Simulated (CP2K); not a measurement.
# Near-edge X-ray absorption of water tetramer by TDDFT, part 2 of 2

Where do the core excitations of water tetramer lie (O K edge), and which settings decide that?

CP2K 2026.2; core excitations of water tetramer by linear-response TDDFT with core-valence separation.

So far. Step 2 (Geometry): The optimisation converged. Bond lengths (Å): O–H 0.970 to 1.004.

### Step 4. GW2X correction, O K edge

Level of this step: core excitations by linear-response TDDFT with core-valence separation, all-electron GAPW, PBEh(45%), GW2X correction of the core level (CP2K).

Changed: GW2X switched on. The orbitals of the earlier run with this functional and basis are copied in, so most of the SCF is skipped.

run.inp reads:

```
&GLOBAL
  PROJECT mol
  RUN_TYPE ENERGY
  PRINT_LEVEL LOW
  PREFERRED_DIAG_LIBRARY SCALAPACK
&END GLOBAL
&FORCE_EVAL
  &DFT
    BASIS_SET_FILE_NAME EMSL_BASIS_SETS
    POTENTIAL_FILE_NAME POTENTIAL
    AUTO_BASIS RI_XAS MEDIUM
    CHARGE 0
    &MGRID
      CUTOFF 300
      REL_CUTOFF 50
      NGRIDS 5
    &END MGRID
    &QS
      METHOD GAPW
    &END QS
    &POISSON
      PERIODIC NONE
      PSOLVER WAVELET
    &END POISSON
    &SCF
      SCF_GUESS RESTART
      EPS_SCF 1.0E-07
      MAX_SCF 60
    &END SCF
    &XC
      &XC_FUNCTIONAL
        &HYB_GGA_XC_PBEH
          _BETA 0.45
        &END HYB_GGA_XC_PBEH
      &END XC_FUNCTIONAL
      &HF
        FRACTION 0.45
        &MEMORY
          MAX_MEMORY 4800
        &END MEMORY
      &END HF
    &END XC
    &XAS_TDP
      &DONOR_STATES
        DEFINE_EXCITED BY_INDEX
        ATOM_LIST 1 2 3 4
        STATE_TYPES 1s 1s 1s 1s
        N_SEARCH 4
        LOCALIZE
      &END DONOR_STATES
      TAMM_DANCOFF T
      N_EXCITED 24
      GRID O 150 200
      &KERNEL
        RI_REGION 3
        &XC_FUNCTIONAL
          &HYB_GGA_XC_PBEH
            _BETA 0.45
          &END HYB_GGA_XC_PBEH
        &END XC_FUNCTIONAL
        &EXACT_EXCHANGE
          FRACTION 0.45
        &END EXACT_EXCHANGE
      &END KERNEL
      &GW2X
      &END GW2X
    &END XAS_TDP
    &LOCALIZE
    &END LOCALIZE
  &END DFT
  &SUBSYS
    &CELL
      ABC 12 12 12
      PERIODIC NONE
    &END CELL
    &TOPOLOGY
      &CENTER_COORDINATES
      &END CENTER_COORDINATES
    &END TOPOLOGY
    &COORD
      O    -0.885158    0.823892   -1.482626
      O     1.243062    1.442932    0.113126
      O     0.892667   -0.867605    1.451070
      O    -1.246044   -1.404340   -0.060911
      H    -1.120455   -0.036728   -1.023126
      H    -0.742608    0.591859   -2.413907
      H     1.069826    2.298155    0.537917
      H     0.498578    1.320021   -0.546390
      H     1.681513   -1.413408    1.306900
      H     1.112031    0.024398    1.049153
      H    -2.033793   -1.471817    0.501312
      H    -0.469620   -1.307358    0.567482
    &END COORD
    &KIND O
      BASIS_SET aug-cc-pVDZ
      POTENTIAL ALL
    &END KIND
    &KIND H
      BASIS_SET aug-cc-pVDZ
      POTENTIAL ALL
    &END KIND
  &END SUBSYS
&END FORCE_EVAL
```

Started as:

```
$ OMP_NUM_THREADS=2 cp2k.psmp -i run.inp -o run.out
```

Numbers of over 12 decimals in the logs are rounded to 6 here.

The program printed:

```text
 [... SCF ...]
 Total energy:                                              -305.488780
 [...]
  # Start of calculations for donor state of type 1s for atom   2 of kind O
    The following localized MO(s) have been associated with the donor state(s)
    based on the overlap with the components of a minimal STO basis:
                                             Spin   MO index     overlap(sum)
                                                1          1          0.99763
    The next best overlap for spin 1 is 0.00000 for MO with index    1
    Mulliken population analysis retricted to the associated MO(s) yields:
                                                  Spin  MO index     charge
                                                     1         1      0.998
    - GW2X correction for donor MO with spin  1 and MO index    1:
                             iteration                convergence (eV)
                                     1                       16.977785
                                     2                        3.699887
                                     3                        0.067786
                                     4                        0.000020
      Final GW2X shift for this donor MO (eV):   5.761195
    Calculations done:
    First singlet XAS excitation energy (eV):                535.813347
    Ionization potentials for XPS (GW2X):                    538.859483
  # Start of calculations for donor state of type 1s for atom   3 of kind O
    The following localized MO(s) have been associated with the donor state(s)
    based on the overlap with the components of a minimal STO basis:
                                             Spin   MO index     overlap(sum)
                                                1          2          0.99764
    The next best overlap for spin 1 is 0.00000 for MO with index    1
    Mulliken population analysis retricted to the associated MO(s) yields:
                                                  Spin  MO index     charge
                                                     1         2      0.998
    - GW2X correction for donor MO with spin  1 and MO index    2:
                             iteration                convergence (eV)
[...]
Final GW2X shift for this donor MO (eV):   5.752491
    Calculations done:
    First singlet XAS excitation energy (eV):                535.794126
    Ionization potentials for XPS (GW2X):                    538.823457
  # Computing the RI 3-center Exchange integrals for batch    2(/   2) of 2 atoms of kind: O
  # Start of calculations for donor state of type 1s for atom   1 of kind O
    The following localized MO(s) have been associated with the donor state(s)
    based on the overlap with the components of a minimal STO basis:
                                             Spin   MO index     overlap(sum)
                                                1          4          0.99765
    The next best overlap for spin 1 is 0.00000 for MO with index    1
    Mulliken population analysis retricted to the associated MO(s) yields:
                                                  Spin  MO index     charge
                                                     1         4      0.998
    - GW2X correction for donor MO with spin  1 and MO index    4:
                             iteration                convergence (eV)
[...]
Final GW2X shift for this donor MO (eV):   5.727998
    Calculations done:
    First singlet XAS excitation energy (eV):                535.675768
    Ionization potentials for XPS (GW2X):                    538.656103
  # Start of calculations for donor state of type 1s for atom   4 of kind O
    The following localized MO(s) have been associated with the donor state(s)
    based on the overlap with the components of a minimal STO basis:
                                             Spin   MO index     overlap(sum)
                                                1          3          0.99762
    The next best overlap for spin 1 is 0.00000 for MO with index    1
    Mulliken population analysis retricted to the associated MO(s) yields:
                                                  Spin  MO index     charge
                                                     1         3      0.998
    - GW2X correction for donor MO with spin  1 and MO index    3:
                             iteration                convergence (eV)
[...]
3                        0.068078
                                     4                        0.000020
      Final GW2X shift for this donor MO (eV):   5.735607
    Calculations done:
    First singlet XAS excitation energy (eV):                535.735102
    Ionization potentials for XPS (GW2X):                    538.743309
  !===========================================================================!
  !     End of TDDFPT driven X-rays absorption spectroscopy calculations      !
  !===========================================================================!
 ENERGY| Total FORCE_EVAL ( QS ) energy [hartree]           -304.176821
```

It took 20 s on 2 threads of Arm Neoverse V2, shared host; peak memory 1.5 GiB; 36 s of CPU time.

The closing ENERGY line (-304.177 Ha) differs from the SCF total energy (-305.489 Ha); it is printed after the GW2X step and isn't used here.

Against PBEh(45%) in aug-cc-pVDZ, the leading lines move by +5.73 eV (O1, to 535.68), +5.76 eV (O2, to 535.81), +5.75 eV (O3, to 535.79) and +5.74 eV (O4, to 535.74).

```
atom  GW2X shift (eV)  core ionisation energy (eV)  leading line (eV)  term value (eV)
  O1             5.73                       538.66             535.68             2.98
  O2             5.76                       538.86             535.81             3.05
  O3             5.75                       538.82             535.79             3.03
  O4             5.74                       538.74             535.74             3.00
```

### Step 5. Another functional, O K edge

Changed: functional from PBEh(45%) to PBEh(60%).

run.inp reads:

```
&GLOBAL
  PROJECT mol
  RUN_TYPE ENERGY
  PRINT_LEVEL LOW
  PREFERRED_DIAG_LIBRARY SCALAPACK
&END GLOBAL
&FORCE_EVAL
  &DFT
    BASIS_SET_FILE_NAME EMSL_BASIS_SETS
    POTENTIAL_FILE_NAME POTENTIAL
    AUTO_BASIS RI_XAS MEDIUM
    CHARGE 0
    &MGRID
      CUTOFF 300
      REL_CUTOFF 50
      NGRIDS 5
    &END MGRID
    &QS
      METHOD GAPW
    &END QS
    &POISSON
      PERIODIC NONE
      PSOLVER WAVELET
    &END POISSON
    &SCF
      SCF_GUESS ATOMIC
      EPS_SCF 1.0E-07
      MAX_SCF 60
    &END SCF
    &XC
      &XC_FUNCTIONAL
        &HYB_GGA_XC_PBEH
          _BETA 0.60
        &END HYB_GGA_XC_PBEH
      &END XC_FUNCTIONAL
      &HF
        FRACTION 0.6
        &MEMORY
          MAX_MEMORY 4800
        &END MEMORY
      &END HF
    &END XC
    &XAS_TDP
      &DONOR_STATES
        DEFINE_EXCITED BY_INDEX
        ATOM_LIST 1 2 3 4
        STATE_TYPES 1s 1s 1s 1s
        N_SEARCH 4
        LOCALIZE
      &END DONOR_STATES
      TAMM_DANCOFF T
      N_EXCITED 24
      GRID O 150 200
      &KERNEL
        RI_REGION 3
        &XC_FUNCTIONAL
          &HYB_GGA_XC_PBEH
            _BETA 0.60
          &END HYB_GGA_XC_PBEH
        &END XC_FUNCTIONAL
        &EXACT_EXCHANGE
          FRACTION 0.6
        &END EXACT_EXCHANGE
      &END KERNEL
    &END XAS_TDP
    &LOCALIZE
    &END LOCALIZE
  &END DFT
  &SUBSYS
    &CELL
      ABC 12 12 12
      PERIODIC NONE
    &END CELL
    &TOPOLOGY
      &CENTER_COORDINATES
      &END CENTER_COORDINATES
    &END TOPOLOGY
    &COORD
      O    -0.885158    0.823892   -1.482626
      O     1.243062    1.442932    0.113126
      O     0.892667   -0.867605    1.451070
      O    -1.246044   -1.404340   -0.060911
      H    -1.120455   -0.036728   -1.023126
      H    -0.742608    0.591859   -2.413907
      H     1.069826    2.298155    0.537917
      H     0.498578    1.320021   -0.546390
      H     1.681513   -1.413408    1.306900
      H     1.112031    0.024398    1.049153
      H    -2.033793   -1.471817    0.501312
      H    -0.469620   -1.307358    0.567482
    &END COORD
    &KIND O
      BASIS_SET aug-cc-pVDZ
      POTENTIAL ALL
    &END KIND
    &KIND H
      BASIS_SET aug-cc-pVDZ
      POTENTIAL ALL
    &END KIND
  &END SUBSYS
&END FORCE_EVAL
```

The program printed:

```text
 [... SCF ...]
 Total energy:                                              -305.494783
 [...]
  # Start of calculations for donor state of type 1s for atom   2 of kind O
    The following localized MO(s) have been associated with the donor state(s)
    based on the overlap with the components of a minimal STO basis:
                                             Spin   MO index     overlap(sum)
                                                1          1          0.99791
[...]
Mulliken population analysis retricted to the associated MO(s) yields:
                                                  Spin  MO index     charge
                                                     1         3      0.998
    Calculations done:
    First singlet XAS excitation energy (eV):                536.186624
  !===========================================================================!
  !     End of TDDFPT driven X-rays absorption spectroscopy calculations      !
  !===========================================================================!
 ENERGY| Total FORCE_EVAL ( QS ) energy [hartree]           -305.494783
```

The job ended after 42 s (2 threads; peak memory 1.4 GiB).

Against PBEh(45%) in aug-cc-pVDZ, the leading lines move by +6.19 eV (O1, to 536.14), +6.19 eV (O2, to 536.24), +6.19 eV (O3, to 536.23) and +6.19 eV (O4, to 536.19); the strength of O1's goes from 0.0137 to 0.0223. The next line of O1 over the strength cut lies 2.15 eV higher, against 1.51.

### Step 6. Another basis, O K edge

Changed: basis from aug-cc-pVDZ to pc-1.

run.inp reads:

```
&GLOBAL
  PROJECT mol
  RUN_TYPE ENERGY
  PRINT_LEVEL LOW
  PREFERRED_DIAG_LIBRARY SCALAPACK
&END GLOBAL
&FORCE_EVAL
  &DFT
    BASIS_SET_FILE_NAME EMSL_BASIS_SETS
    POTENTIAL_FILE_NAME POTENTIAL
    AUTO_BASIS RI_XAS MEDIUM
    CHARGE 0
    &MGRID
      CUTOFF 300
      REL_CUTOFF 50
      NGRIDS 5
    &END MGRID
    &QS
      METHOD GAPW
    &END QS
    &POISSON
      PERIODIC NONE
      PSOLVER WAVELET
    &END POISSON
    &SCF
      SCF_GUESS ATOMIC
      EPS_SCF 1.0E-07
      MAX_SCF 60
    &END SCF
    &XC
      &XC_FUNCTIONAL
        &HYB_GGA_XC_PBEH
          _BETA 0.45
        &END HYB_GGA_XC_PBEH
      &END XC_FUNCTIONAL
      &HF
        FRACTION 0.45
        &MEMORY
          MAX_MEMORY 4800
        &END MEMORY
      &END HF
    &END XC
    &XAS_TDP
      &DONOR_STATES
        DEFINE_EXCITED BY_INDEX
        ATOM_LIST 1 2 3 4
        STATE_TYPES 1s 1s 1s 1s
        N_SEARCH 4
        LOCALIZE
      &END DONOR_STATES
      TAMM_DANCOFF T
      N_EXCITED 24
      GRID O 150 200
      &KERNEL
        RI_REGION 3
        &XC_FUNCTIONAL
          &HYB_GGA_XC_PBEH
            _BETA 0.45
          &END HYB_GGA_XC_PBEH
        &END XC_FUNCTIONAL
        &EXACT_EXCHANGE
          FRACTION 0.45
        &END EXACT_EXCHANGE
      &END KERNEL
    &END XAS_TDP
    &LOCALIZE
    &END LOCALIZE
  &END DFT
  &SUBSYS
    &CELL
      ABC 12 12 12
      PERIODIC NONE
    &END CELL
    &TOPOLOGY
      &CENTER_COORDINATES
      &END CENTER_COORDINATES
    &END TOPOLOGY
    &COORD
      O    -0.885158    0.823892   -1.482626
      O     1.243062    1.442932    0.113126
      O     0.892667   -0.867605    1.451070
      O    -1.246044   -1.404340   -0.060911
      H    -1.120455   -0.036728   -1.023126
      H    -0.742608    0.591859   -2.413907
      H     1.069826    2.298155    0.537917
      H     0.498578    1.320021   -0.546390
      H     1.681513   -1.413408    1.306900
      H     1.112031    0.024398    1.049153
      H    -2.033793   -1.471817    0.501312
      H    -0.469620   -1.307358    0.567482
    &END COORD
    &KIND O
      BASIS_SET pc-1
      POTENTIAL ALL
    &END KIND
    &KIND H
      BASIS_SET pc-1
      POTENTIAL ALL
    &END KIND
  &END SUBSYS
&END FORCE_EVAL
```

The program printed:

```text
 [... SCF ...]
 Total energy:                                              -305.361913
 [...]
  # Start of calculations for donor state of type 1s for atom   2 of kind O
    The following localized MO(s) have been associated with the donor state(s)
    based on the overlap with the components of a minimal STO basis:
                                             Spin   MO index     overlap(sum)
                                                1          1          0.99942
[...]
Mulliken population analysis retricted to the associated MO(s) yields:
                                                  Spin  MO index     charge
                                                     1         3      1.000
    Calculations done:
    First singlet XAS excitation energy (eV):                529.708282
  !===========================================================================!
  !     End of TDDFPT driven X-rays absorption spectroscopy calculations      !
  !===========================================================================!
 ENERGY| Total FORCE_EVAL ( QS ) energy [hartree]           -305.361913
```

Elapsed: 21 s, on 2 threads; peak memory 1.1 GiB; 36 s of CPU time.

Against PBEh(45%) in aug-cc-pVDZ, the leading lines move by -0.29 eV (O1, to 529.66), -0.30 eV (O2, to 529.75), -0.29 eV (O3, to 529.75) and -0.29 eV (O4, to 529.71); the strength of O1's goes from 0.0137 to 0.0198. The next line of O1 over the strength cut lies 2.16 eV higher, against 1.51.

```
                                       atom  energy (eV)  states  strength, one atom
O1 (bonded to 2 H, gives 1 H bond, takes 1)       529.66       1              0.0198
                                                  531.82       1              0.0155
                                                  532.58       1              0.0107
                                                  533.61       1              0.0034
O2 (bonded to 2 H, gives 1 H bond, takes 1)       529.75       1              0.0197
                                                  531.95       1              0.0185
                                                  532.74       1              0.0118
                                                  533.77       1              0.0044
O3 (bonded to 2 H, gives 1 H bond, takes 1)       529.75       1              0.0201
                                                  531.94       1              0.0176
                                                  532.73       1              0.0106
                                                  533.79       1              0.0040
O4 (bonded to 2 H, gives 1 H bond, takes 1)       529.71       1              0.0201
                                                  531.90       1              0.0160
                                                  532.70       1              0.0102
                                                  533.68       1              0.0034
```

### Step 7. The O K edge level by level

```csv
level,exact exchange (%),O1 (eV),O2 (eV),O3 (eV),O4 (eV)
PBEh(45%),45,529.95,530.05,530.04,530.00
PBEh(60%),60,536.14,536.24,536.23,536.19
PBEh(45%) + GW2X,45,535.68,535.81,535.79,535.74
```

Leading lines.

### Step 8. Results

| Quantity | Value |
| --- | --- |
| O 1s ionisation energy, PBEh(45%) + GW2X | O1 538.66, O2 538.86, O3 538.82 and O4 538.74 eV |
| O K edge, leading lines, PBEh(45%) + GW2X | O1 535.68 eV, O2 535.81 eV, O3 535.79 eV and O4 535.74 eV |

What this shows: At the O K edge the leading line of O1 moves from 530.0 eV (PBEh(45%)) to 536.1 eV (PBEh(60%)); with GW2X it lies at 535.7 eV (PBEh(45%)). At PBEh(45%) + GW2X the leading lines run from O1 (bonded to 2 H, gives 1 H bond, takes 1) to O2 (bonded to 2 H, gives 1 H bond, takes 1) over 0.13 eV. Lines are vertical, at one geometry, with no vibrational structure. GW2X ionisation energies and lines can be off by 1 to 2 eV either way, and a good line position may hide errors that cancel. These values hold no scalar relativity, about 0.4 eV for O 1s. Rydberg lines, and the discretised continuum above threshold, depend on the basis and the box. This is one low-energy arrangement of the cluster, relaxed without a dispersion correction; others exist.

[Banner, clock and machine lines of the logs are left out without a mark of their own.]

[Logs are printed without paths, hosts, clocks, repeated set-up lines and the standing remarks that a program may print on its own settings, such as how far it seeks lower states.]

[Hosts, paths, dates, database ids (printed as entryN), source tags and the programs' standing remarks are cut or masked in the printed files.]
